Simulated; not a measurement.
# Mo2C(OH)2 MXene monolayer in a perpendicular field

Aim: how the Mo2C(OH)2 MXene monolayer screens a field along its normal, and what the field does to its bands. A positive field points along +c.

Method: plane-wave DFT, PBE-D4, built-in PAW, in the first sound run; inputs show where later runs differ.

Most raw output is cut from this account.

### 1. Set-up

The cell holds 7 atoms: 2 H, 2 O, 2 Mo and 1 C. Cell: a = 3.025 Å, b = 3.025 Å, c = 43.979 Å, α = 90.0°, β = 90.0°, γ = 120.0°. Vacuum lies along c.

### 2. Relaxing the slab

The starting cell is a guess, so the in-plane lattice and the atoms are relaxed first, with the slab cut off from its images along the normal.

Contents of input.yaml:

```yaml
crystal:
  lattice:
    - [3.024736, 0.0, 0.0]
    - [-1.512368, 2.6194982157, 0.0]
    - [0.0, 0.0, 43.9790393164]
  atoms:
    - { symbol: H, position: [0.3333333333, 0.6666666667, 0.4263394629] }
    - { symbol: O, position: [0.3333333333, 0.6666666667, 0.4486228055] }
    - { symbol: Mo, position: [0.6666666667, 0.3333333333, 0.4728625214] }
    - { symbol: C, position: [0.0, 0.0, 0.5] }
    - { symbol: Mo, position: [0.3333333333, 0.6666666667, 0.5271374786] }
    - { symbol: O, position: [0.6666666667, 0.3333333333, 0.5513771945] }
    - { symbol: H, position: [0.6666666667, 0.3333333333, 0.5736605371] }
  periodic: [true, true, false]
kpoints:
  mp_grid: { grid: [12, 12, 1] }
hamiltonian:
  xc: pbe
  dispersion: d4
scf:
  occupations: { method: fermi_dirac, width: 0.05 }
  convergence: { dr2_threshold: 1.0e-09 }
relax:
  f_tol: 0.004
  max_steps: 90
  cell: {}
output:
  write_potential: true
  write_density: true
  volumetric_format: npy
```

Command:

```
> dft run input.yaml --threads 4 --pin off --max-ram 6144MiB --backend cpu --events-out ev --progress --plain --runs-dir out
```

Run time: 32 s. Hardware: 4 threads of Intel Xeon Platinum 8488C (Sapphire Rapids), shared host; peak memory 0.83 GiB.

Relaxation path:

```csv
step,energy less that of the first step (eV),largest force component (eV/Å),volume (Å³)
1,0.0000,3.9734,348.46
2,-1.1929,1.4195,353.84
3,-1.4576,0.5468,343.27
4,-1.4861,0.7196,325.16
5,-1.5203,0.1795,333.67
6,-1.5332,0.1829,328.45
7,-1.5338,0.2715,326.63
8,-1.5350,0.0079,327.56
9,-1.5352,0.0010,327.34
10*,-1.5242,0.0021,327.34
11,-1.5249,0.0008,326.60
12*,-1.5244,0.0006,326.60
```

Relaxation steps marked * repeat the geometry before them on a plane-wave basis chosen anew for their cell, so energy and pressure can jump there. Relaxation step 7 was tried and not accepted.

The run keeps the 12 symmetry operations that it works with, so distortions that break them were not tested.

```csv
cell as run,before,after,change
a (Å),3.025,2.928,-3.2 %
b (Å),3.025,2.928,-3.2 %
```

The atoms that moved most (Å, along periodic axes as changes of fractional coordinates times the final cell, across vacuum about the mean position):

```
atom     dx     dy      dz  length
  O2  0.000  0.000  -0.476   0.476
  O6  0.000  0.000   0.476   0.476
  H1  0.000  0.000  -0.475   0.475
  H7  0.000  0.000   0.475   0.475
 Mo5  0.000  0.000   0.096   0.096
 Mo3  0.000  0.000  -0.096   0.096
```

Numbers from this step:

```yaml
energy_at_zero_smearing: -11329.7594 eV
```

The lattice constant a goes from 3.025 to 2.928 Å.

### 3. Single point, field 0, start network

A sawtooth potential applies the field, turning back in the middle of the vacuum. With the dipole correction the typed value is the field outside the slab. The induced dipole is small, so the SCF threshold is tight.

The cell differs from the one that the last finished run ended in (c 43.979 → 25.429 Å).

Contents of input.yaml:

```yaml
crystal:
  lattice:
    - [2.9283300591, 0.0, 0.0]
    - [-1.4641650295, 2.5360082218, 0.0]
    - [0.0, 0.0, 25.429038947]
  atoms:
    - { symbol: H, position: [0.3333333333, 0.6666666667, 0.3539260771] }
    - { symbol: O, position: [0.3333333333, 0.6666666667, 0.3924386877] }
    - { symbol: Mo, position: [0.6666666667, 0.3333333333, 0.4493072837] }
    - { symbol: C, position: [0.0, 0.0, 0.5] }
    - { symbol: Mo, position: [0.3333333333, 0.6666666667, 0.5506927163] }
    - { symbol: O, position: [0.6666666667, 0.3333333333, 0.6075613123] }
    - { symbol: H, position: [0.6666666667, 0.3333333333, 0.6460739229] }
kpoints:
  mp_grid: { grid: [18, 18, 1] }
  band_path:
    path: [[0, 0, 0], [0.5, 0, 0], [0.33333333, 0.33333333, 0], [0, 0, 0]]
    npoints: 16
hamiltonian:
  xc: pbe
  dispersion: d4
scf:
  occupations: { method: fermi_dirac, width: 0.02585 }
  convergence: { dr2_threshold: 1.0e-10 }
efield:
  axis: 3
  dipole_correction: true
  ramp_position: 0.97
  ramp_width: 0.06
  amplitude: 0
output:
  dos: { projected: true, e_range: [-6, 5] }
  bader: true
  write_potential: true
  write_density: true
  volumetric_format: npy
  elf: true
```

Run time: 23 s. Hardware: 4 threads; peak memory 0.66 GiB.

This step gave:

| Item | Value |
| --- | --- |
| energy at zero smearing | -11329.7604 eV |
| work function, upper face | 2.154 eV |
| dipole along the normal | -5.72e-8 e·Å |

Running mean over a fixed 2.7 Å (it still follows the layers) of the planar mean; the ramp of the sawtooth is left out. The electron's electrostatic potential energy less the Fermi level by z:

| z (Å) | electron's electrostatic potential energy less the Fermi level (eV) |
| --- | --- |
| 3.0 | 2.15 |
| 3.5 | 2.15 |
| 4.0 | 2.15 |
| 4.5 | 2.15 |
| 5.0 | 2.14 |
| 5.5 | 2.12 |
| 6.0 | 2.08 |
| 6.5 | 2.00 |
| 7.0 | 1.84 |
| 7.5 | 1.45 |
| 8.0 | 0.799 |
| 8.5 | -0.203 |
| 9.0 | -1.80 |
| 9.5 | -3.61 |
| 10.0 | -7.27 |
| 10.5 | -11.0 |
| 11.0 | -13.0 |
| 11.5 | -13.8 |
| 12.0 | -14.5 |
| 12.5 | -15.0 |
| 13.0 | -14.9 |
| 13.5 | -14.4 |
| 14.0 | -13.7 |
| 14.5 | -12.8 |
| 15.0 | -10.6 |
| 15.5 | -6.67 |
| 16.0 | -3.26 |
| 16.5 | -1.58 |
| 17.0 | -0.00171 |
| 17.5 | 0.870 |
| 18.0 | 1.53 |
| 18.5 | 1.88 |
| 19.0 | 2.02 |
| 19.5 | 2.09 |
| 20.0 | 2.12 |
| 20.5 | 2.14 |
| 21.0 | 2.15 |
| 21.5 | 2.15 |
| 22.0 | 2.15 |

The density of states has structure finer than the step of the table below, so its rows give means over 0.25 eV, whole bins alone (the curve runs from -6 to 0.53 eV). Peaks (eV: height): -5.890: 13.0, -5.700: 9.38, -5.640: 15.3, -5.340: 10.5, -0.020: 9.38, 0.260: 8.44, 0.340: 6.89.

Density of states against energy, zero at the Fermi level; means over each step:

```csv
energy (eV),density of states (states/eV a cell)
-5.75,7.93
-5.50,7.87
-5.25,7.91
-5.00,2.73
-4.75,1.42
-4.50,1.36
-4.25,0.957
-4.00,0.868
-3.75,1.02
-3.50,1.71
-3.25,1.22
-3.00,1.70
-2.75,1.26
-2.50,0.814
-2.25,0.593
-2.00,1.53
-1.75,1.30
-1.50,1.10
-1.25,1.40
-1.00,1.48
-0.75,3.71
-0.50,2.54
-0.25,2.52
0.00,3.59
0.25,5.18
```

Projected DOS per atom over height of the atomic layer and energy from the Fermi level. Layers: H O Mo C Mo O H from below.

Values in states/eV, 22 rows by 7 columns, each cell a mean:
```
0.11 0.26 1.71 0.17 1.71 0.26 0.11
0.12 0.21 1.52 0.22 1.52 0.21 0.12
0.10 0.15 0.97 0.12 0.97 0.15 0.10
0.04 0.13 1.00 0.19 1.00 0.13 0.04
0.03 0.11 1.35 0.32 1.35 0.11 0.03
0.01 0.04 0.56 0.06 0.56 0.04 0.01
0.01 0.06 0.50 0.04 0.50 0.06 0.01
0.01 0.06 0.50 0.05 0.50 0.06 0.01
0.02 0.10 0.60 0.10 0.60 0.10 0.02
0.01 0.05 0.23 0.08 0.23 0.05 0.01
0.01 0.07 0.33 0.11 0.33 0.07 0.01
0.02 0.10 0.58 0.15 0.58 0.10 0.02
0.01 0.14 0.39 0.22 0.39 0.14 0.01
0.00 0.25 0.32 0.43 0.32 0.25 0.00
0.00 0.17 0.19 0.32 0.19 0.17 0.00
0.00 0.11 0.21 0.22 0.21 0.11 0.00
0.00 0.12 0.31 0.22 0.31 0.12 0.00
0.00 0.17 0.43 0.26 0.43 0.17 0.00
0.00 0.57 0.41 0.32 0.41 0.57 0.00
0.01 2.12 1.09 1.14 1.09 2.12 0.01
0.01 1.85 1.45 2.11 1.45 1.85 0.01
0.00 1.66 1.19 1.82 1.19 1.66 0.00
```
Columns: height of the atomic layer (Å) from 9 to 16.4 (not evenly spaced); rows upwards: energy from the Fermi level (eV) from -5.96 to 0.52.

The electronic bands at the labelled points (eV, zero at the Fermi level):

| point | band 20 | band 21 | band 22 | band 23 | band 24 | band 25 | band 26 | band 27 |
| --- | --- | --- | --- | --- | --- | --- | --- | --- |
| Γ | -3.21 | -3.21 | -1.63 | -1.63 | 0.06 | 0.07 | 0.09 | 0.09 |
| halfway | -3.77 | -3.50 | -1.37 | -0.32 | -0.29 | 0.01 | 0.70 | 1.10 |
| M | -4.58 | -3.62 | -0.84 | 1.46 | 1.71 | 1.71 | 2.04 | 2.67 |
| halfway | -5.32 | -2.60 | -0.49 | 0.47 | 0.94 | 1.27 | 1.52 | 2.67 |
| K | -5.45 | -1.01 | -0.27 | -0.27 | 0.35 | 0.83 | 0.83 | 3.27 |
| halfway | -4.71 | -2.33 | -2.14 | -0.76 | 0.30 | 0.70 | 0.95 | 0.98 |
| Γ | -3.21 | -3.21 | -1.63 | -1.63 | 0.06 | 0.07 | 0.09 | 0.09 |

Valence density in the ca plane at fractional y = 0.333, with atoms of Mo and O and H within 0.2 Å of it. It is the smooth field of the valence electrons, not physical close to the nuclei.

Ten steps, logarithmic in the rise over the least value, from '0' (0.0 e/Å³) to '9' (7.0 e/Å³), each cell a mean:
```
00000000000000000000012234687543334345654210
00000000000000000000001236899743333347986531
00000000000000000000001137999853223358997641
00000000000000000000001236899743333347886521
00000000000000000000012334677544344445553210
00000000000000000000123443344444455543321100
00000000000000000000123443333445556542211000
00000000000000000000123343444444455543322100
```
Columns run along c (16.0 Å, from fractional 0.06 to 0.69 of the cell), rows up along a (2.9 Å). Atoms in or near the plane, at fractional coordinates: Mo at (0.45, 0.67), O at (0.61, 0.67), H at (0.65, 0.67).

Electrostatic potential energy in the ca plane at fractional y = 0.333, with atoms of Mo and O and H within 0.2 Å of it. With pseudopotentials it is smooth inside the atoms' cores, unlike the true potential.

Ten even steps from '0' (-52 eV) to '9' (6 eV), each cell a mean:
```
99999999999999999973126899888887899999999999
99999999999999999840002799999841255899999999
99999999999999999830001799999820121699999999
99999999999999999850003799999852366899999999
99999999999999999974346899878888899999999999
99999999999999999998888988756899999999999999
99999999999999999999999888645799999999999999
99999999999999999998788998766899999999999999
```
Columns run along c (16.0 Å, from fractional 0.16 to 0.79 of the cell; values clipped at the 3rd and 97th percentile), rows up along a (2.9 Å). Atoms in or near the plane, at fractional coordinates: Mo at (0.45, 0.67), O at (0.61, 0.67), H at (0.65, 0.67).

ELF in the ca plane at fractional y = 0.333, with atoms of Mo and O and H within 0.2 Å of it. It is the smooth field of the valence electrons, not physical close to the nuclei.

Ten even steps from '0' (0.00) to '9' (0.98), each cell a mean:
```
00000000000000000012212564233222137875531000
00000000000000000000025767421122157678973100
00000000000000000000027637621122266369994100
00000000000000000000115766422222158778873100
00000000000000000012322454234222126764421000
00000000000000001235641122465324212321000000
00000000000000001235752123576324410000000000
00000000000000001125641122365323212331100000
```
Columns run along c (16.0 Å, from fractional 0.11 to 0.74 of the cell), rows up along a (2.9 Å). Atoms in or near the plane, at fractional coordinates: Mo at (0.45, 0.67), O at (0.61, 0.67), H at (0.65, 0.67).

The work function of the upper face is 2.15 eV.

### 4. Single point, field 0.1 V/Å

input.yaml: that of step 3 with these lines changed.

```diff
@@ -27,8 +27,6 @@
   dipole_correction: true
-  ramp_position: 0.97
-  ramp_width: 0.06
-  amplitude: 0
+  ramp_position: 0.9217
+  ramp_width: 0.1565
+  amplitude: 0.1
 output:
-  dos: { projected: true, e_range: [-6, 5] }
-  bader: true
   write_potential: true
@@ -36,2 +34 @@
   volumetric_format: npy
-  elf: true
```

Elapsed: 7.6 s, on 4 threads; peak memory 0.62 GiB; 29 s of CPU time.

The dipole is 0.0525 e·Å.

### 5. Single point, field -0.1 V/Å

input.yaml: that of step 4 with these lines changed.

```diff
@@ -29,3 +29,3 @@
   ramp_width: 0.1565
-  amplitude: 0.1
+  amplitude: -0.1
 output:
```

The job ended after 7.7 s (4 threads; peak memory 0.63 GiB; 29 s of CPU time).

The dipole is -0.0525 e·Å.

### 6. Atoms held, field 0.2 V/Å

input.yaml: that of step 5 with these lines changed.

```diff
@@ -29,3 +29,3 @@
   ramp_width: 0.1565
-  amplitude: -0.1
+  amplitude: 0.2
 output:
```

Elapsed: 7.8 s, on 4 threads; peak memory 0.62 GiB.

The dipole is 0.105 e·Å.

### 7. Atoms held, field -0.2 V/Å

input.yaml: that of step 6 with these lines changed.

```diff
@@ -29,3 +29,3 @@
   ramp_width: 0.1565
-  amplitude: 0.2
+  amplitude: -0.2
 output:
```

Elapsed: 8 s, on 4 threads; peak memory 0.62 GiB.

The dipole is -0.105 e·Å.

### 8. Atoms held, field 0.35 V/Å

input.yaml: that of step 7 with these lines changed.

```diff
@@ -27,6 +27,8 @@
   dipole_correction: true
-  ramp_position: 0.9217
-  ramp_width: 0.1565
-  amplitude: -0.2
+  ramp_position: 0.8987
+  ramp_width: 0.2026
+  amplitude: 0.35
 output:
+  dos: { projected: true, e_range: [-6, 5] }
+  bader: true
   write_potential: true
@@ -34 +36,2 @@
   volumetric_format: npy
+  elf: true
```

Run time: 24 s. Hardware: 4 threads; peak memory 0.63 GiB.

The dipole is 0.184 e·Å.

### 9. Response, atoms held

This step: plane-wave DFT, PBE-D4, built-in PAW; response to a field along the normal, atoms held.

The dipoles give the slope, and the difference of two potentials shows where the field is screened.

This step gave:

```yaml
equivalent_conductor_thickness_p_eps_0ae: 12.79 Å
distance_between_the_outer_atoms: 7.429 Å
```

Table of dipole of the cell by applied field:

```
applied field (V/Å)  dipole of the cell (e·Å)
             -0.200                    -0.105
             -0.100                   -0.0525
              0.000                         0
              0.100                    0.0525
              0.200                     0.105
              0.350                     0.184
```

Local field over the applied field, running mean. From the potentials at -0.1 and 0.1 V/Å; running mean over 2.5 Å. Table of local field over applied field by z:

```csv
z (Å),local field over applied field
4.5,0.950
5.0,0.912
5.5,0.852
6.0,0.759
6.5,0.624
7.0,0.446
7.5,0.245
8.0,0.0654
8.5,-0.0643
9.0,-0.136
9.5,-0.150
10.0,-0.128
10.5,-0.0868
11.0,-0.0542
11.5,-0.0299
12.0,-0.0114
12.5,0.00781
13.0,0.00614
13.5,-0.0146
14.0,-0.0322
14.5,-0.0587
15.0,-0.0921
15.5,-0.133
16.0,-0.151
16.5,-0.130
17.0,-0.0487
17.5,0.0876
18.0,0.274
18.5,0.474
19.0,0.646
19.5,0.775
20.0,0.863
20.5,0.919
21.0,0.953
```

The induced electron density oscillates, so the rows of the table below give means over windows of 1 Å about each position, cut where the curve ends. Its maxima inside the range that stand out by 2 % of the span (Å: e/Å³ per V/Å): 7.8: 0.00296, 9.6: 1.6e-4, 10.6: 7.6e-4, 14.1: 0.00106, 15.4: 0.00173, 16.2: 0.00121. Its minima: 9.2: -0.00121, 10.0: -0.00173, 11.3: -0.00106, 14.8: -7.6e-4, 15.8: -1.6e-4, 17.7: -0.00296.

Electrons, planar mean, per unit field. Induced electron density against z; means over each step:

z (Å), induced electron density (e/Å³ per V/Å) and a bar from the least value:
```
        5    0.00043 ##################
        6    0.00112 ######################
        7    0.00234 #############################
        8    0.00259 ##############################
        9   -0.00036 #############
       10   -0.00041 #############
       11   -0.00031 ##############
       12   -0.00019 ##############
       13    0.00006 ################
       14    0.00060 ###################
       15    0.00012 ################
       16    0.00065 ###################
       17   -0.00150 #######
       18   -0.00275 
       19   -0.00161 ######
       20   -0.00066 ############
       21   -0.00025 ##############
```

By hand: between -0.1 and 0.1 V/Å the dipole changes by 0.1050 e·Å, a slope of 0.5248 e·Å²/V. A perfect conductor of thickness t has p = ε₀AEt, so t = 180.95 × 0.5248 / 7.426 = 12.79 Å (e/ε₀ = 180.95 V·Å, A in Å²).

The induced dipole is that of a conductor 12.79 Å thick.

### 10. Relaxing in the field, field 0.1 V/Å

This step: plane-wave DFT, PBE-D4, built-in PAW.

Now the atoms may follow the field. A weak field makes forces of meV/Å to tens of meV/Å, so the force tolerance is set well below the usual one.

input.yaml, the sections that differ from step 8:

```yaml
kpoints:
  mp_grid: { grid: [12, 12, 1] }
efield:
  axis: 3
  dipole_correction: true
  ramp_position: 0.9217
  ramp_width: 0.1565
  amplitude: 0.1
relax:
  f_tol: 0.001
  max_steps: 60
output:
  write_potential: true
  write_density: true
  volumetric_format: npy
# crystal, hamiltonian, scf: as in step 8
```

Wall time 8.8 s (4 threads); peak memory 0.55 GiB; 32 s of CPU time.

No atom moved by 0.005 Å in the relaxation.

This step gave:

* energy at zero smearing: -11329.7615 eV
* dipole along the normal: 0.05277 e·Å

The relaxation took 5 steps and lowered the energy by 7.0e-5 eV; the largest force on the free atoms ends at 9.9e-5 eV/Å.

The dipole is 0.0528 e·Å.

### 11. Field on, atoms free, field -0.1 V/Å

The opposite sign, again from the field-free geometry; the difference of the two cancels what relaxes without a field.

input.yaml: that of step 10 with these lines changed.

```diff
@@ -26,3 +26,3 @@
   ramp_width: 0.1565
-  amplitude: 0.1
+  amplitude: -0.1
 relax:
```

The job ended after 8.7 s (4 threads; peak memory 0.55 GiB; 32 s of CPU time).

Hardly anything moved in the relaxation; the energy changed by under 0.2 meV an atom.

Numbers from this step:

| Quantity | Value |
| --- | --- |
| dipole along the normal | -0.05277 e·Å |

The relaxation took 5 steps and lowered the energy by 7.0e-5 eV; the largest force on the free atoms ends at 9.9e-5 eV/Å.

The dipole is -0.0528 e·Å.

### 12. Response, atoms relaxed

This step: plane-wave DFT, PBE-D4, built-in PAW; response to a field along the normal, atoms relaxed.

The same analysis on the two relaxed runs holds the ionic part too; their mesh is coarser, so small differences from the held value can come from that.

Numbers from this step:

```
equivalent conductor thickness p/(ε₀AE) : 12.86 Å
distance between the outer atoms        : 7.431 Å
```

Table of dipole of the cell by applied field:

| applied field (V/Å) | dipole of the cell (e·Å) |
| --- | --- |
| -0.1000 | -0.0528 |
| 0.1000 | 0.0528 |

Local field over the applied field, running mean. From the potentials at -0.1 and 0.1 V/Å; running mean over 2.5 Å. The local field over applied field by z:

| z (Å) | local field over applied field |
| --- | --- |
| 5 | 0.915 |
| 6 | 0.759 |
| 7 | 0.432 |
| 8 | 0.0304 |
| 9 | -0.233 |
| 10 | -0.169 |
| 11 | 0.0362 |
| 12 | 0.0292 |
| 13 | 0.00182 |
| 14 | 0.0489 |
| 15 | -0.0103 |
| 16 | -0.281 |
| 17 | -0.0744 |
| 18 | 0.250 |
| 19 | 0.641 |
| 20 | 0.865 |
| 21 | 0.955 |

Electrons, planar mean, per unit field. Table of induced electron density by z:

z (Å), induced electron density (e/Å³ per V/Å) and a bar from the least value:
```
      4.5     0.0002 ###############
      5.0     0.0004 ################
      5.5     0.0007 ################
      6.0     0.0011 ################
      6.5     0.0017 #################
      7.0     0.0025 #################
      7.5     0.0031 ##################
      8.0     0.0031 ##################
      8.5     0.0014 ################
      9.0    -0.0029 #############
      9.5    -0.0078 #########
     10.0    -0.0004 ###############
     10.5     0.0149 ###########################
     11.0     0.0190 ##############################
     11.5    -0.0043 ############
     12.0    -0.0174 ##
     12.5    -0.0027 #############
     13.0     0.0038 ##################
     13.5     0.0182 #############################
     14.0     0.0004 ################
     14.5    -0.0196 
     15.0    -0.0143 ####
     15.5     0.0039 ##################
     16.0     0.0070 #####################
     16.5     0.0023 #################
     17.0    -0.0018 ##############
     17.5    -0.0031 #############
     18.0    -0.0030 #############
     18.5    -0.0024 #############
     19.0    -0.0016 ##############
     19.5    -0.0010 ##############
     20.0    -0.0006 ###############
     20.5    -0.0004 ###############
     21.0    -0.0002 ###############
```

The induced dipole is that of a conductor 12.86 Å thick.

(Continued in part 2 of 2.)

[Logs are printed without paths, hosts, clocks, repeated set-up lines and the standing remarks that a program may print on its own settings, such as how far it seeks lower states.]

[Hosts, paths, dates, database ids (printed as entryN), source tags and the programs' standing remarks are cut or masked in the printed files.]

[Maps of the electrostatic potential energy from the program leave out the sawtooth potential of an applied field or a dipole correction, so their vacuum need not be flat; planar profiles and work functions include it.]

[The density of states shown here was stored with 400 of the rows of the run's finer table, so its peaks can read low, often by over a quarter, or be missed, and its means over a window can be off by a tenth or more.]
